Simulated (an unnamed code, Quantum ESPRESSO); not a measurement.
# Ballistic transmission: Sb chain with one C atom in line, part 3 of 4

Aim: the zero-bias transmission with pwcond for this junction: Sb chain with one C atom in line.

Quantum ESPRESSO 7.5; plane-wave DFT, PBEsol, GBRV ultrasoft pseudopotentials; cross-check by the unnamed code with PAW datasets.

So far. Step 2 (Ground state): The run needed 17 iterations to bring the estimated error under 1e-07 Ry; the largest force on any atom, held or free, is 0.84 eV/Å. Step 3 (The open system): At no point does T exceed the number of channels.

## (4) The open system, with ewind = 6.0 and epsproj = 1e-07

Level of this step: transmission by pwcond, lead and junction from one cell; plane-wave DFT, PBEsol, GBRV ultrasoft pseudopotentials (Quantum ESPRESSO).

How much does a setting matter? One run is repeated with a change.

File cond.w.in:

```
&inputcond
  outdir = './out'
  prefixt = 'scf'
  tran_file = 'cond.w.dat'
  bdl = 0.7333333333
  bds = 3.0920000000
  ikind = 1
  ewind = 6.0
  epsproj = 1e-07
  nz1 = 7
  energy0 = 2.0
  denergy = -0.1
/
1
  0.00000000 0.00000000 1.00000000
41
```

Command:

```sh
OMP_NUM_THREADS=1 mpirun -n 2 pwcond.x -in cond.w.in > cond.w.out
```

What it wrote:

```text
[banner, memory and clock lines left out]
Program PWCOND v.7.5 starts
[citation notice left out]

[...]
./out/scf.save/

[...]
negative rho (up, down):  1.757E-04 0.000E+00
     Reading collected, re-writing distributed wavefunctions

===== INPUT FILE containing all the regions =====

     GEOMETRY:

     lattice parameter (alat)  =      14.1729  a.u.
     the volume                =    8802.7806 (a.u.)^3
     the cross section         =     200.8724 (a.u.)^2
     l of the unit cell        =       3.0920 (alat)
     number of atoms/cell      =            9
     number of atomic types    =            2

     crystal axes: (cart. coord. in units of alat)
               a(1) = (  1.0000  0.0000  0.0000 )
               a(2) = (  0.0000  1.0000  0.0000 )
               a(3) = (  0.0000  0.0000  3.0920 )

   Cartesian axes

     site n.     atom                  positions (alat units)
          1        Sb     tau(  1)=(  0.5000  0.5000  3.0920  )
          2        Sb     tau(  2)=(  0.5000  0.5000  0.3667  )
          3        Sb     tau(  3)=(  0.5000  0.5000  0.7333  )
          4        Sb     tau(  4)=(  0.5000  0.5000  1.1000  )
          5        C      tau(  5)=(  0.5000  0.5000  1.3627  )
          6        Sb     tau(  6)=(  0.5000  0.5000  1.6253  )
          7        Sb     tau(  7)=(  0.5000  0.5000  1.9920  )
          8        Sb     tau(  8)=(  0.5000  0.5000  2.3587  )
          9        Sb     tau(  9)=(  0.5000  0.5000  2.7253  )

     nr1s                      =           54
     nr2s                      =           54
     nr3s                      =          180
     nr1sx                     =           54
     nr2sx                     =           54
     nr3sx                     =          180
     nr1                       =           60
     nr2                       =           60
     nr3                       =          192
     nr1x                      =           60
     nr2x                      =           60
     nr3x                      =          192

 _______________________________
  Radii of nonlocal spheres:

     type       ibeta     ang. mom.          radius (alat units)
       Sb         1         0                    0.1484
       Sb         2         0                    0.1484
       Sb         3         1                    0.1484
       Sb         4         1                    0.1484
       Sb         5         2                    0.1484
       Sb         6         2                    0.1484
       C          1         0                    0.0930
       C          2         0                    0.0930
       C          3         1                    0.0930
       C          4         1                    0.0930
----- General information -----

--- T calc. with identical leads (ikind=1) ---

     nrx                       =           54
     nry                       =           54
     nz1                       =            7

     energy0               =         2.0E+00
     denergy               =        -1.0E-01
     nenergy               =         41
     ecut2d                =         3.4E+01
     ewind                 =         6.0E+00
     epsproj               =         1.0E-07

     number of k_|| points=    1
                       cryst. coord.
        k(    1) = (   0.0000000   0.0000000), wk =   1.0000000
----- Information about left/right lead -----

     nocros                   =           18
     noins                    =           18
     norb                     =           54
     norbf                    =          134
     nrz                      =           43

      iorb      type   ibeta   ang. mom.   m       position (alat)
        1        1       1        0        1   taunew(   1)=(  0.5000  0.5000  0.0000)
        2        1       2        0        1   taunew(   2)=(  0.5000  0.5000  0.0000)
[...]
54        1       6        2        5   taunew(  54)=(  0.5000  0.5000  0.7333)
    k slab    z(k)  z(k+1)     crossing(iorb=1,norb)
    1   0.0000 0.0171 0.0171   111111111111111111000000000000000000000000000000000000
    2   0.0171 0.0341 0.0171   111111111111111111000000000000000000000000000000000000
[...]
43   0.7163 0.7333 0.0171   000000000000000000000000000000000000111111111111111111
----- Information about scattering region -----

     noins                    =           98
     norb                     =          134
     norbf                    =          134
     nrz                      =          137

      iorb      type   ibeta   ang. mom.   m       position (alat)
        1        1       1        0        1   taunew(   1)=(  0.5000  0.5000  0.0000)
        2        1       2        0        1   taunew(   2)=(  0.5000  0.5000  0.0000)
[...]
134        1       6        2        5   taunew( 134)=(  0.5000  0.5000  2.3587)
 ngper, shell number =          545          70
 ngper, n2d =          545         351
---  E-Ef =    2.0000000  k =    0.0000000   0.0000000
---  ie =          1  ik =          1
 Nchannels of the left tip =            3
 Right moving states:
   k1(2pi/a)   k2(2pi/a)   E-Ef (eV)
  -0.0619532   0.0000022   2.0000000
  -0.0619532   0.0000022   2.0000000
   0.4886534   0.0000054   2.0000000
 Left moving states:
   k1(2pi/a)   k2(2pi/a)   E-Ef (eV)
   0.0619532   0.0000022   2.0000000
   0.0619532   0.0000022   2.0000000
  -0.4886534   0.0000054   2.0000000

 to transmit
 Band j to band i transmissions and reflections:
    j         i     |T_ij|^2    |R_ij|^2

    1 -->     1     0.21991     0.75099
    1 -->     2     0.00000     0.02910
    1 -->     3     0.00000     0.00000
   Total T_j, R_j =    0.21991  0.78009

    2 -->     1     0.00000     0.02910
    2 -->     2     0.21991     0.75099
    2 -->     3     0.00000     0.00000
   Total T_j, R_j =    0.21991  0.78009

    3 -->     1     0.00000     0.00000
    3 -->     2     0.00000     0.00000
    3 -->     3     0.47171     0.52829
   Total T_j, R_j =    0.47171  0.52829

E-Ef(ev), T(x2 spins) =    2.0000000   1.8230610
---  E-Ef =    1.9000000  k =    0.0000000   0.0000000
---  ie =          2  ik =          1
 Nchannels of the left tip =            3
 Right moving states:
   k1(2pi/a)   k2(2pi/a)   E-Ef (eV)
  -0.0954203   0.0000022   1.9000000
  -0.0954203   0.0000022   1.9000000
   0.4822952   0.0000054   1.9000000
 Left moving states:
   k1(2pi/a)   k2(2pi/a)   E-Ef (eV)
   0.0954203   0.0000022   1.9000000
   0.0954203   0.0000022   1.9000000
  -0.4822952   0.0000054   1.9000000

 to transmit
 Band j to band i transmissions and reflections:
    j         i     |T_ij|^2    |R_ij|^2

    1 -->     1     0.42990     0.53412
    1 -->     2     0.00000     0.03599
    1 -->     3     0.00000     0.00000
   Total T_j, R_j =    0.42990  0.57010

    2 -->     1     0.00000     0.03599
    2 -->     2     0.42990     0.53412
    2 -->     3     0.00000     0.00000
   Total T_j, R_j =    0.42990  0.57010

    3 -->     1     0.00000     0.00000
    3 -->     2     0.00000     0.00000
    3 -->     3     0.47592     0.52408
   Total T_j, R_j =    0.47592  0.52408

E-Ef(ev), T(x2 spins) =    1.9000000   2.6714358
---  E-Ef =    1.8000000  k =    0.0000000   0.0000000
---  ie =          3  ik =          1
 Nchannels of the left tip =            3
 Right moving states:
   k1(2pi/a)   k2(2pi/a)   E-Ef (eV)
  -0.1213700   0.0000022   1.8000000
  -0.1213700   0.0000022   1.8000000
   0.4759329   0.0000054   1.8000000
 Left moving states:
   k1(2pi/a)   k2(2pi/a)   E-Ef (eV)
   0.1213700   0.0000022   1.8000000
   0.1213700   0.0000022   1.8000000
  -0.4759329   0.0000054   1.8000000

 to transmit
 Band j to band i transmissions and reflections:
    j         i     |T_ij|^2    |R_ij|^2

    1 -->     1     0.58129     0.36536
    1 -->     2     0.00000     0.05335
    1 -->     3     0.00000     0.00000
   Total T_j, R_j =    0.58129  0.41871

    2 -->     1     0.00000     0.05335
    2 -->     2     0.58129     0.36536
    2 -->     3     0.00000     0.00000
   Total T_j, R_j =    0.58129  0.41871

    3 -->     1     0.00000     0.00000
    3 -->     2     0.00000     0.00000
    3 -->     3     0.47912     0.52088
   Total T_j, R_j =    0.47912  0.52088

E-Ef(ev), T(x2 spins) =    1.8000000   3.2834013
[... further energies and points left out ...]
---  E-Ef =   -1.8000000  k =    0.0000000   0.0000000
---  ie =         39  ik =          1
 Nchannels of the left tip =            1
 Right moving states:
   k1(2pi/a)   k2(2pi/a)   E-Ef (eV)
   0.2282035   0.0000054  -1.8000000
 Left moving states:
   k1(2pi/a)   k2(2pi/a)   E-Ef (eV)
  -0.2282035   0.0000054  -1.8000000

 to transmit
 Band j to band i transmissions and reflections:
    j         i     |T_ij|^2    |R_ij|^2

    1 -->     1     0.53455     0.46545
   Total T_j, R_j =    0.53455  0.46545

E-Ef(ev), T(x2 spins) =   -1.8000000   1.0690957
---  E-Ef =   -1.9000000  k =    0.0000000   0.0000000
---  ie =         40  ik =          1
 Nchannels of the left tip =            1
 Right moving states:
   k1(2pi/a)   k2(2pi/a)   E-Ef (eV)
   0.2204991   0.0000054  -1.9000000
 Left moving states:
   k1(2pi/a)   k2(2pi/a)   E-Ef (eV)
  -0.2204991   0.0000054  -1.9000000

 to transmit
 Band j to band i transmissions and reflections:
    j         i     |T_ij|^2    |R_ij|^2

    1 -->     1     0.53703     0.46297
   Total T_j, R_j =    0.53703  0.46297

E-Ef(ev), T(x2 spins) =   -1.9000000   1.0740654
---  E-Ef =   -2.0000000  k =    0.0000000   0.0000000
---  ie =         41  ik =          1
 Nchannels of the left tip =            1
 Right moving states:
   k1(2pi/a)   k2(2pi/a)   E-Ef (eV)
   0.2127212   0.0000054  -2.0000000
 Left moving states:
   k1(2pi/a)   k2(2pi/a)   E-Ef (eV)
  -0.2127212   0.0000054  -2.0000000

 to transmit
 Band j to band i transmissions and reflections:
    j         i     |T_ij|^2    |R_ij|^2

    1 -->     1     0.53966     0.46034
   Total T_j, R_j =    0.53966  0.46034

E-Ef(ev), T(x2 spins) =   -2.0000000   1.0793240
   T_tot     2.00000      0.18231E+01
   T_tot     1.90000      0.26714E+01
   T_tot     1.80000      0.32834E+01
   T_tot     1.70000      0.37306E+01
   T_tot     1.60000      0.40607E+01
   T_tot     1.50000      0.43068E+01
   T_tot     1.40000      0.44924E+01
   T_tot     1.30000      0.46338E+01
   T_tot     1.20000      0.47428E+01
   T_tot     1.10000      0.48271E+01
   T_tot     1.00000      0.48920E+01
   T_tot     0.90000      0.49412E+01
   T_tot     0.80000      0.49770E+01
   T_tot     0.70000      0.50015E+01
   T_tot     0.60000      0.50160E+01
   T_tot     0.50000      0.50222E+01
   T_tot     0.40000      0.50213E+01
   T_tot     0.30000      0.50145E+01
   T_tot     0.20000      0.50025E+01
   T_tot     0.10000      0.49859E+01
   T_tot    -0.00000      0.49647E+01
   T_tot    -0.10000      0.49402E+01
   T_tot    -0.20000      0.49315E+01
   T_tot    -0.30000      0.47933E+01
   T_tot    -0.40000      0.47619E+01
   T_tot    -0.50000      0.46955E+01
   T_tot    -0.60000      0.46130E+01
   T_tot    -0.70000      0.45154E+01
   T_tot    -0.80000      0.43998E+01
   T_tot    -0.90000      0.42575E+01
   T_tot    -1.00000      0.40705E+01
   T_tot    -1.10000      0.38105E+01
   T_tot    -1.20000      0.34427E+01
   T_tot    -1.30000      0.29386E+01
   T_tot    -1.40000      0.22747E+01
   T_tot    -1.50000      0.12988E+01
   T_tot    -1.60000      0.10602E+01
   T_tot    -1.70000      0.10645E+01
   T_tot    -1.80000      0.10691E+01
   T_tot    -1.90000      0.10741E+01
   T_tot    -2.00000      0.10793E+01

[...]
```

Beside the run it was changed from:

| quantity | this run | unchanged run | difference |
| --- | --- | --- | --- |
| transmission at the Fermi level, one spin | 2.482 | 2.482 | -1.0e-4 |
| lead channels at the Fermi level, one spin | 3 | 3 | 0 |

Over all energies T moves by up to 0.0015, at -1.5 eV.

The physical values in this table stay within 0.05 %.

(Continued in part 4 of 4.)

[Logs are printed without paths, hosts, clocks, repeated set-up lines and the standing remarks that a program may print on its own settings, such as how far it seeks lower states.]

[Hosts, paths, dates, database ids (printed as entryN), source tags and the programs' standing remarks are cut or masked in the printed files.]

[Maps of the electrostatic potential energy from the unnamed code leave out the sawtooth potential of an applied field or a dipole correction, so their vacuum need not be flat; planar profiles and work functions include it.]
